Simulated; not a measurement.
# 1T-HfS2 bilayer (AA) in a perpendicular field, part 3 of 3

What dipole does a perpendicular field induce in the 1T-HfS2 bilayer (AA), and does the gap follow? A positive field points along +c.

Plane-wave DFT, PBE-D3(BJ), built-in PAW.

So far, gap along the path (eV): step 3 (single point, field 0, start network) 1.13; step 6 (field 0.1 V/Å) 1.08; step 7 (field -0.1 V/Å) 1.08; step 8 (field 0.2 V/Å) 0.984; step 9 (field -0.2 V/Å) 0.984.

## Step 10: Atoms held, field 0.3 V/Å

input.yaml

```yaml
crystal:
  lattice:
    - [3.611783305, 0.0, 0.0]
    - [-1.8058916525, 3.1278960951, 0.0]
    - [0.0, 0.0, 26.709345082]
  atoms:
    - { symbol: S, position: [0.6666666667, 0.3333333333, 0.3369607144] }
    - { symbol: Hf, position: [0.0, 0.0, 0.3915492864] }
    - { symbol: S, position: [0.3333333333, 0.6666666667, 0.4460223095] }
    - { symbol: S, position: [0.6666666667, 0.3333333333, 0.5539776905] }
    - { symbol: Hf, position: [0.0, 0.0, 0.6084507136] }
    - { symbol: S, position: [0.3333333333, 0.6666666667, 0.6630392856] }
kpoints:
  mp_grid: { grid: [18, 18, 1] }
  band_path:
    path: [[0, 0, 0], [0.5, 0, 0], [0.33333333, 0.33333333, 0], [0, 0, 0]]
    npoints: 16
hamiltonian:
  xc: pbe
  dispersion: d3bj
scf:
  occupations: { method: fermi_dirac, width: 0.02585 }
  convergence: { dr2_threshold: 1.0e-10 }
efield:
  axis: 3
  dipole_correction: true
  ramp_position: 0.9505
  ramp_width: 0.099
  amplitude: 0.3
output:
  write_potential: true
  write_density: true
  volumetric_format: npy
```

The run is started by

```sh
> dft run input.yaml --threads 4 --pin off --max-ram 8192MiB --backend cpu --events-out ev --progress --plain --runs-dir out
```

Numbers of over 12 decimals in the logs are rounded to 6 here.

What it wrote:

```text
[...]
Crystal: 6 atoms, lattice volume = 301.743 Å³
Basis set: ecut = 420 eV, 5825 PW (Γ)
Bands: 46, of which v1, the nominal top of the filled ones, is band 38 counted from 1 (37 counted from 0)
Symmetry: 6 space group operations
k-points: 37 of 324 (time reversal used)
[...]
k-point 0: bands = [... 34 lower, 0.2657, 0.2657, 0.5912, 0.5912, 2.3451, 2.3451, 2.6570, 2.6570, ... 4 higher]
  k-point 1: bands = [... 34 lower, 0.1598, 0.1669, 0.3511, 0.4945, 2.3708, 2.4661, 2.6834, 2.7783, ... 4 higher]
  k-point 2: bands = [... 34 lower, -0.2339, -0.0645, 0.2509, 0.2667, 2.3341, 2.6467, 2.7624, 3.0742, ... 4 higher]
  k-point 36: bands = [... 34 lower, -1.6103, -1.3350, -1.2439, -1.1781, 3.1076, 3.4366, 3.8466, 3.8718, ... 4 higher]
[key lines of the parts left out:]
SCF converged after 16 iterations
Free energy (F): -35062.062613 eV
Fermi energy:    1.020814 eV
Dipole field:    D = 0.106572 V/Å  (p = 0.177713 e·Å, saw-weighted, corrected)
```

The job ended after 29 s (4 threads of Intel Xeon at 2.70GHz, shared host; peak memory 0.95 GiB; 1.8 min of CPU time).

The dipole is 0.178 e·Å, and the gap 0.885 eV.

## Step 11: Atoms held, field -0.3 V/Å

Changes to input.yaml since step 10:

```diff
@@ -28,3 +28,3 @@
   ramp_width: 0.099
-  amplitude: 0.3
+  amplitude: -0.3
 output:
```

What it wrote:

```text
[...]
Crystal: 6 atoms, lattice volume = 301.743 Å³
Basis set: ecut = 420 eV, 5825 PW (Γ)
Bands: 46, of which v1, the nominal top of the filled ones, is band 38 counted from 1 (37 counted from 0)
Symmetry: 6 space group operations
k-points: 37 of 324 (time reversal used)
[...]
k-point 0: bands = [... 34 lower, 0.2657, 0.2657, 0.5912, 0.5912, 2.3451, 2.3451, 2.6570, 2.6570, ... 4 higher]
  k-point 1: bands = [... 34 lower, 0.1598, 0.1669, 0.3511, 0.4945, 2.3708, 2.4661, 2.6834, 2.7783, ... 4 higher]
  k-point 2: bands = [... 34 lower, -0.2339, -0.0645, 0.2509, 0.2667, 2.3341, 2.6467, 2.7624, 3.0742, ... 4 higher]
  k-point 36: bands = [... 34 lower, -1.6103, -1.3350, -1.2439, -1.1781, 3.1076, 3.4366, 3.8466, 3.8718, ... 4 higher]
[key lines of the parts left out:]
SCF converged after 16 iterations
Free energy (F): -35062.062613 eV
Fermi energy:    1.020814 eV
Dipole field:    D = -0.106572 V/Å  (p = -0.177713 e·Å, saw-weighted, corrected)
```

Elapsed: 38 s, on 4 threads; peak memory 0.95 GiB.

The dipole is -0.178 e·Å, and the gap 0.885 eV.

## Step 12: Atoms held, field 0.4 V/Å

Changes to input.yaml since step 11:

```diff
@@ -26,5 +26,5 @@
   dipole_correction: true
-  ramp_position: 0.9505
-  ramp_width: 0.099
-  amplitude: -0.3
+  ramp_position: 0.9158
+  ramp_width: 0.1685
+  amplitude: 0.4
 output:
```

What it wrote:

```text
[...]
Crystal: 6 atoms, lattice volume = 301.743 Å³
Basis set: ecut = 420 eV, 5825 PW (Γ)
Bands: 46, of which v1, the nominal top of the filled ones, is band 38 counted from 1 (37 counted from 0)
Symmetry: 6 space group operations
k-points: 37 of 324 (time reversal used)
[...]
k-point 0: bands = [... 34 lower, 0.2127, 0.2127, 0.6392, 0.6392, 2.2917, 2.2917, 2.7057, 2.7057, ... 4 higher]
  k-point 1: bands = [... 34 lower, 0.1142, 0.1705, 0.3979, 0.5423, 2.3174, 2.4127, 2.7320, 2.8271, ... 4 higher]
  k-point 2: bands = [... 34 lower, -0.1894, -0.1167, 0.2707, 0.3140, 2.2805, 2.6953, 2.7088, 3.1231, ... 4 higher]
  k-point 36: bands = [... 34 lower, -1.6414, -1.3068, -1.1877, -1.1414, 3.0561, 3.4834, 3.8001, 3.8249, ... 4 higher]
[key lines of the parts left out:]
SCF converged after 16 iterations
Free energy (F): -35062.083351 eV
Fermi energy:    1.018630 eV
Dipole field:    D = 0.142160 V/Å  (p = 0.237057 e·Å, saw-weighted, corrected)
```

Elapsed: 37 s, on 4 threads; peak memory 0.95 GiB.

The dipole is 0.237 e·Å, and the gap 0.785 eV.

## Step 13: Atoms held, field -0.4 V/Å

Changes to input.yaml since step 12:

```diff
@@ -28,3 +28,3 @@
   ramp_width: 0.1685
-  amplitude: 0.4
+  amplitude: -0.4
 output:
```

What it wrote:

```text
[...]
Crystal: 6 atoms, lattice volume = 301.743 Å³
Basis set: ecut = 420 eV, 5825 PW (Γ)
Bands: 46, of which v1, the nominal top of the filled ones, is band 38 counted from 1 (37 counted from 0)
Symmetry: 6 space group operations
k-points: 37 of 324 (time reversal used)
[...]
k-point 0: bands = [... 34 lower, 0.2134, 0.2134, 0.6399, 0.6399, 2.2924, 2.2924, 2.7064, 2.7064, ... 4 higher]
  k-point 1: bands = [... 34 lower, 0.1149, 0.1711, 0.3986, 0.5430, 2.3181, 2.4134, 2.7327, 2.8278, ... 4 higher]
  k-point 2: bands = [... 34 lower, -0.1887, -0.1160, 0.2714, 0.3147, 2.2811, 2.6960, 2.7095, 3.1238, ... 4 higher]
  k-point 36: bands = [... 34 lower, -1.6407, -1.3061, -1.1870, -1.1407, 3.0568, 3.4841, 3.8008, 3.8256, ... 4 higher]
[key lines of the parts left out:]
SCF converged after 16 iterations
Free energy (F): -35062.083351 eV
Fermi energy:    1.019318 eV
Dipole field:    D = -0.142159 V/Å  (p = -0.237055 e·Å, saw-weighted, corrected)
```

Elapsed: 30 s, on 4 threads; peak memory 0.95 GiB.

The dipole is -0.237 e·Å, and the gap 0.785 eV.

## Step 14: Response, atoms held

This step: plane-wave DFT, PBE-D3(BJ), built-in PAW; response to a field along the normal, atoms held.

The dipoles give the slope, and the difference of two potentials shows where the field is screened.

This step gave:

```yaml
equivalent_conductor_thickness_p_eps_0ae: 9.483 Å
distance_between_the_outer_atoms: 8.709 Å
```

The dipole of the cell by applied field:

| applied field (V/Å) | dipole of the cell (e·Å) |
| --- | --- |
| -0.400 | -0.237 |
| -0.300 | -0.178 |
| -0.200 | -0.118 |
| -0.100 | -0.0592 |
| -0.050 | -0.0296 |
| 0.000 | 3.8e-7 |
| 0.050 | 0.0296 |
| 0.100 | 0.0592 |
| 0.200 | 0.118 |
| 0.300 | 0.178 |
| 0.400 | 0.237 |

Local field over the applied field, running mean. From the potentials at -0.05 and 0.05 V/Å; running mean over 2.8 Å. Table of local field over applied field by z:

| z (Å) | local field over applied field |
| --- | --- |
| 4.5 | 0.999 |
| 5.0 | 0.997 |
| 5.5 | 0.991 |
| 6.0 | 0.972 |
| 6.5 | 0.924 |
| 7.0 | 0.823 |
| 7.5 | 0.676 |
| 8.0 | 0.514 |
| 8.5 | 0.354 |
| 9.0 | 0.217 |
| 9.5 | 0.120 |
| 10.0 | 0.0737 |
| 10.5 | 0.0623 |
| 11.0 | 0.0740 |
| 11.5 | 0.119 |
| 12.0 | 0.189 |
| 12.5 | 0.259 |
| 13.0 | 0.298 |
| 13.5 | 0.304 |
| 14.0 | 0.280 |
| 14.5 | 0.220 |
| 15.0 | 0.146 |
| 15.5 | 0.0887 |
| 16.0 | 0.0640 |
| 16.5 | 0.0659 |
| 17.0 | 0.0952 |
| 17.5 | 0.171 |
| 18.0 | 0.293 |
| 18.5 | 0.446 |
| 19.0 | 0.609 |
| 19.5 | 0.765 |
| 20.0 | 0.889 |
| 20.5 | 0.957 |
| 21.0 | 0.985 |
| 21.5 | 0.995 |
| 22.0 | 0.999 |
| 22.5 | 1.000 |

Electrons, planar mean, per unit field. Induced electron density against z:

| z (Å) | induced electron density (e/Å³ per V/Å) |
| --- | --- |
| 4.5 | 2.5e-6 |
| 5.0 | 8.8e-6 |
| 5.5 | 3.0e-5 |
| 6.0 | 9.8e-5 |
| 6.5 | 3.0e-4 |
| 7.0 | 8.5e-4 |
| 7.5 | 0.00211 |
| 8.0 | 0.00368 |
| 8.5 | 0.00265 |
| 9.0 | 6.3e-4 |
| 9.5 | 2.9e-4 |
| 10.0 | -5.8e-4 |
| 10.5 | 9.9e-5 |
| 11.0 | 5.4e-4 |
| 11.5 | -3.2e-4 |
| 12.0 | -7.2e-4 |
| 12.5 | -0.00247 |
| 13.0 | -0.00184 |
| 13.5 | 8.1e-4 |
| 14.0 | 0.00264 |
| 14.5 | 0.00140 |
| 15.0 | 4.9e-4 |
| 15.5 | -2.4e-4 |
| 16.0 | -3.5e-4 |
| 16.5 | 3.3e-4 |
| 17.0 | 2.2e-4 |
| 17.5 | -5.9e-4 |
| 18.0 | -0.00149 |
| 18.5 | -0.00370 |
| 19.0 | -0.00284 |
| 19.5 | -0.00127 |
| 20.0 | -4.7e-4 |
| 20.5 | -1.6e-4 |
| 21.0 | -4.9e-5 |
| 21.5 | -1.5e-5 |
| 22.0 | -4.3e-6 |
| 22.5 | -1.2e-6 |

The smaller of the gaps on the path and on the k-mesh, counted as 0 under 0.03 eV. Table of gap by applied field:

| applied field (V/Å) | gap (eV) |
| --- | --- |
| -0.400 | 0.784 |
| -0.300 | 0.885 |
| -0.200 | 0.984 |
| -0.100 | 1.08 |
| -0.050 | 1.11 |
| 0.000 | 1.13 |
| 0.050 | 1.11 |
| 0.100 | 1.08 |
| 0.200 | 0.984 |
| 0.300 | 0.885 |
| 0.400 | 0.784 |

By hand: between -0.05 and 0.05 V/Å the dipole changes by 0.05920 e·Å, a slope of 0.5920 e·Å²/V. A perfect conductor of thickness t has p = ε₀AEt, so t = 180.95 × 0.5920 / 11.297 = 9.48 Å (e/ε₀ = 180.95 V·Å, A in Å²).

The induced dipole is that of a conductor 9.48 Å thick.

## Step 15: Results

```json
{
 "gap without field": "1.13 eV",
 "ionisation energy, upper face": "6.32 eV",
 "electron affinity, upper face": "5.19 eV",
 "equivalent conductor thickness, atoms held": "9.48 Å"
}
```

**Reading.** The induced dipole equals that of a perfect conductor 9.48 Å thick, while the outer atoms lie 8.71 Å apart; an out-of-plane ε follows only once a thickness t is chosen, by 1 − 1/ε = 9.48 Å / t. The gap goes from 1.13 eV to 0.78 eV at -0.4 V/Å. With the field reversed the gap is 0.78 eV at 0.4 V/Å. Semilocal functionals give gaps that are too small, and excitons are not included. Spin-orbit coupling is left out, which matters for the bands of elements this heavy.

[Logs are printed without paths, hosts, clocks, repeated set-up lines and the standing remarks that a program may print on its own settings, such as how far it seeks lower states.]

[Hosts, paths, dates, database ids (printed as entryN), source tags and the programs' standing remarks are cut or masked in the printed files.]

[Maps of the electrostatic potential energy from the program leave out the sawtooth potential of an applied field or a dipole correction, so their vacuum need not be flat; planar profiles and work functions include it.]
